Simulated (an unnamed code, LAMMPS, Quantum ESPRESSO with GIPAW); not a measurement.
# 31P and 17O NMR of a model of phosphate glass, part 3 of 3

LAMMPS, the unnamed code and Quantum ESPRESSO with GIPAW; PBE.

So far. Step 3 (Electric field gradients): The largest coupling is 111.2 MHz, on Ba7 (Ba[6]).

## Step 6: NMR parameters atom by atom

To read the numbers as a spectroscopist would, each atom is sorted by its first and second neighbours.

To turn shieldings into shifts, lines fitted to measured solids are used. 31P: δ = (280.8 − σ) / 1.327, zero at 85 % H3PO4, fitted to 6 measured sites in AlPO4, BPO4, CaHPO4·2H2O, GaPO4, Li3PO4 and NH4H2PO4, with a scatter of 0.93 ppm (standard error over the points kept). Those crystals were relaxed in atoms and cell by the unnamed code on the PAW set used for this model (soft_1). The σ that goes into the line is σ_iso plus the shape term of a spherical sample, 8.2 ppm here. Of the shifts, some of 31P (fitted from -29.55 to 10.8 ppm) lie beyond the fitted range, where the error can exceed the scatter.

The shieldings hold no macroscopic shape term. Neighbours count within bond cut-offs, each next neighbour once, also across a shared edge; Qn counts bridges to any network cation, and angles are those at anions between two network cations; modifiers count anions within a fixed reach (Li 2.6, Na and Ca 3.0, Sr 3.2, Ba 3.4, K 3.45 Å to O), and bonds to H stay out of an anion's mean; (×n) marks like atoms. Qn is a tetrahedron with n bridging anions; a number in brackets is a coordination number. C_Q is for 17O, 87Sr and 137Ba.

| atom | surroundings | further | mean bond (Å) | bridge angle (°) | σ_iso (ppm) | span (ppm) | δ_iso (ppm) | C_Q (MHz) | η_Q |
| --- | --- | --- | --- | --- | --- | --- | --- | --- | --- |
| P1 | Q3 | next 3 P | 1.561 | 135 | 316.0 | 228.0 | -32.8 | - | - |
| P2 | Q1 | next 1 P | 1.574 | 132 | 286.0 | 181.6 | -10.2 | - | - |
| P3 | Q1 | next 1 P | 1.585 | 133 | 274.5 | 185.7 | -1.5 | - | - |
| P4 | Q1 | next 1 P | 1.576 | 135 | 284.5 | 198.2 | -9.0 | - | - |
| P5 | Q1 | next 1 P | 1.567 | 135 | 290.5 | 164.7 | -13.6 | - | - |
| P6 | Q3 | next 3 P | 1.558 | 133 | 312.6 | 209.3 | -30.2 | - | - |
| Ba7 | Ba[6] | - | 2.790 | - | 5304 | 315 | - | 111.2 | 0.05 |
| Ba8 | Ba[7] | - | 2.837 | - | 5276 | 343 | - | -92.6 | 0.30 |
| Sr9 | Sr[7] | - | 2.587 | - | 3018 | 62 | - | 25.5 | 0.42 |
| Sr10 | Sr[8] | - | 2.707 | - | 3029 | 118 | - | 52.2 | 0.96 |
| O11 | non-bridging P-O | near 1 Ba, 1 Sr | 1.527 | - | 95.6 | 35.6 | - | -5.28 | 0.08 |
| O12 | bridging P-O-P | - | 1.646 | 132 | 109.6 | 110.3 | - | -8.21 | 0.48 |
| O13 | non-bridging P-O | near 1 Ba, 1 Sr | 1.532 | - | 93.7 | 83.5 | - | -5.39 | 0.11 |
| O14 | bridging P-O-P | - | 1.640 | 135 | 108.9 | 124.2 | - | -8.59 | 0.31 |
| O15 | non-bridging P-O | near 2 Ba | 1.523 | - | 89.0 | 100.8 | - | -5.62 | 0.16 |
| O16 | non-bridging P-O | near 1 Ba, 1 Sr | 1.509 | - | 124.2 | 125.7 | - | -5.54 | 0.35 |
| O17 | bridging P-O-P | near 1 Sr | 1.662 | 133 | 114.2 | 116.7 | - | -8.01 | 0.44 |
| O18 | non-bridging P-O | near 1 Ba, 1 Sr | 1.490 | - | 128.5 | 66.6 | - | -5.40 | 0.33 |
| O19 | non-bridging P-O | near 1 Ba, 1 Sr | 1.510 | - | 130.1 | 110.3 | - | -5.36 | 0.35 |
| O20 | non-bridging P-O | near 1 Ba, 1 Sr | 1.525 | - | 89.8 | 123.5 | - | -5.25 | 0.05 |
| O21 | non-bridging P-O | near 2 Sr | 1.522 | - | 112.4 | 84.2 | - | -5.51 | 0.04 |
| O22 | non-bridging P-O | near 1 Ba, 1 Sr | 1.519 | - | 113.2 | 174.5 | - | -5.79 | 0.21 |
| O23 | non-bridging P-O | near 1 Ba, 1 Sr | 1.530 | - | 100.1 | 73.8 | - | -5.57 | 0.23 |
| O24 | non-bridging P-O | near 1 Ba, 1 Sr | 1.518 | - | 97.9 | 45.7 | - | -5.43 | 0.23 |
| O25 | non-bridging P-O | near 2 Sr | 1.519 | - | 120.1 | 101.8 | - | -5.62 | 0.13 |
| O26 | bridging P-O-P | - | 1.654 | 135 | 106.9 | 87.2 | - | -8.55 | 0.30 |
| O27 | non-bridging P-O | near 1 Sr | 1.484 | - | 134.3 | 85.8 | - | -5.42 | 0.09 |
| O28 | bridging P-O-P | - | 1.619 | 134 | 120.2 | 98.1 | - | -8.59 | 0.44 |
| O29 | non-bridging P-O | near 2 Ba | 1.532 | - | 79.9 | 111.4 | - | -5.68 | 0.22 |

Gathered by surroundings (P_Q = |C_Q| (1 + η²/3)^½):

| nucleus | surroundings | atoms | scale | mean (ppm) | range (ppm) | mean P_Q (MHz) |
| --- | --- | --- | --- | --- | --- | --- |
| 31P | Q1 | 4 | δ_iso | -8.6 | -13.6 to -1.5 | - |
| 31P | Q3 | 2 | δ_iso | -31.5 | -32.8 to -30.2 | - |
| 17O | non-bridging P-O | 14 | σ_iso | 107.8 | 79.9 to 134.3 | 5.53 |
| 17O | bridging P-O-P | 5 | σ_iso | 111.9 | 106.9 to 120.2 | 8.61 |
| 87Sr | Sr[7] | 1 | σ_iso | 3018 | - | 26.21 |
| 87Sr | Sr[8] | 1 | σ_iso | 3029 | - | 59.64 |
| 137Ba | Ba[7] | 1 | σ_iso | 5276 | - | 94.03 |
| 137Ba | Ba[6] | 1 | σ_iso | 5304 | - | 111.27 |

Simulated spectrum: 31P MAS at 10 kHz, 20 T (345.0 MHz), lines broadened by 2 ppm; rigid lattice, with dipolar and J couplings left out.

δ (ppm), intensity and a bar:
```
      134       0.00 
      125       0.00 
      115       0.01 
      106       0.01 
       96       0.00 
       87       0.02 #
       77       0.07 ##
       68       0.00 
       58       0.06 ##
       48       0.29 #########
       39       0.00 
       29       0.05 ##
       27       0.39 ############
       20       0.30 #########
       19       0.43 #############
       11       0.00 
        1       0.04 #
       -2       1.00 ##############################
       -8       0.32 ##########
      -10       0.80 ########################
      -14       0.63 ###################
      -18       0.01 
      -27       0.02 #
      -31       0.90 ###########################
      -37       0.19 ######
      -39       0.84 #########################
      -43       0.51 ###############
      -46       0.01 
      -56       0.01 
      -65       0.03 #
      -75       0.00 
      -84       0.00 
      -93       0.01 
     -103       0.00 
     -112       0.00 
     -122       0.01 
     -131       0.00 
     -141       0.00 
     -150       0.01 
     -160       0.00 
     -169       0.00 
     -179       0.00 
     -188       0.00 
     -197       0.00
```

Well-separated maxima, weaker and overlapping ones left out (ppm: height): 48: 0.29, 27: 0.39, 19: 0.43, -2: 1.00, -10: 0.80, -14: 0.63, -31: 0.90, -39: 0.84, -43: 0.51, -59: 0.38. Spinning sidebands lie 29 ppm apart.

## Step 7: Results

| Item | Value |
| --- | --- |
| non-bridging anions per network cation | 2.33 |
| 31P in Q1 | 4 atoms, mean δ_iso -8.6 ppm |
| 31P in Q3 | 2 atoms, mean δ_iso -31.5 ppm |
| 17O, non-bridging P-O | 14 atoms, mean σ_iso 107.8 ppm, mean P_Q 5.53 MHz |
| 17O, bridging P-O-P | 5 atoms, mean σ_iso 111.9 ppm, mean P_Q 8.61 MHz |
| 87Sr, Sr with 7 neighbours | 1 atom, mean σ_iso 3018 ppm, mean P_Q 26.21 MHz |
| 87Sr, Sr with 8 neighbours | 1 atom, mean σ_iso 3029 ppm, mean P_Q 59.64 MHz |
| 137Ba, Ba with 7 neighbours | 1 atom, mean σ_iso 5276 ppm, mean P_Q 94.03 MHz |
| 137Ba, Ba with 6 neighbours | 1 atom, mean σ_iso 5304 ppm, mean P_Q 111.27 MHz |

What this shows: The 29 atoms fall into 8 classes of surroundings; 31P covers δ_iso -32.8 to -1.5 ppm over Q1 and Q3. The mean 31P shift falls with the number of bridging anions, by 11 ppm per bridge from Q1 to Q3, the order on which Qn assignments rest, though with so few atoms angles weigh in as well. Non-bridging oxygens have smaller couplings than bridging ones (mean P_Q 5.5 against 8.6 MHz), as their bonds to the modifiers are more ionic. Over the 14 sites of class non-bridging P-O, σ_iso falls with the mean bond length, by 10 ppm for each 0.01 Å (correlation -0.83). The cell grew by 1.1 % in volume. A cell this small, quenched at 10 K/ps, samples local units but gives no reliable shares of them. Strain and the lack of motion tend to raise the couplings of tetrahedral and modifier sites above measured ones. In tests on four oxide crystals this set-up gave field gradients 4 to 9 % above those of a second PAW code at oxygen, and 6 % below at Al in corundum. Spin-orbit coupling is missing, which matters for the heavy atoms and their light neighbours. Semilocal functionals place the empty d states of Ba and Sr too low, which deshields neighbouring O and F too much. The k mesh (2×2×2, shifted) is coarse and was not converged for this cell.

Wall times in the study that this comes from, which may hold more runs than are used here (Ba2Sr2P6O19, 29 atoms), on shared hosts:

| program | run | level | k-mesh | cutoff | hardware | wall time |
| --- | --- | --- | --- | --- | --- | --- |
| LAMMPS | dynamics of 170595 steps in all | – | – | – | 1 thread of Intel Xeon at 2.30GHz | – |
| unnamed code | cell relaxation | PBE | 2×2×2 | 420 eV | 4 threads of Arm Neoverse V1 | 6.6 min |
| unnamed code | SCF and fields at the nuclei | PBE | 2×2×2 | 420 eV | 4 threads of Arm Neoverse V1 | 17 s |
| Quantum ESPRESSO's pw.x | SCF | PBE | 2×2×2 | 50 Ry | 4 MPI ranks of Arm Neoverse V1 | – |
| Quantum ESPRESSO's gipaw.x | NMR shieldings | PBE | 2×2×2 | 50 Ry | 4 MPI ranks of Arm Neoverse V1 | – |

Each time is that of one step. Some steps read the files of earlier runs, which need not all be listed here.

[Banner, clock, file and message-heading lines were taken out of the pw.x and gipaw.x logs.]

[Logs are printed without paths, hosts, clocks, repeated set-up lines and the standing remarks that a program may print on its own settings, such as how far it seeks lower states.]

[Hosts, paths, dates, database ids (printed as entryN), source tags and the programs' standing remarks are cut or masked in the printed files.]

[Where a shifted k mesh is named, it is that of the shielding runs; field gradients and relaxations by the unnamed code can have run on the unshifted mesh.]

[This study's Quantum ESPRESSO runs used a patched development version (8.0dev).]
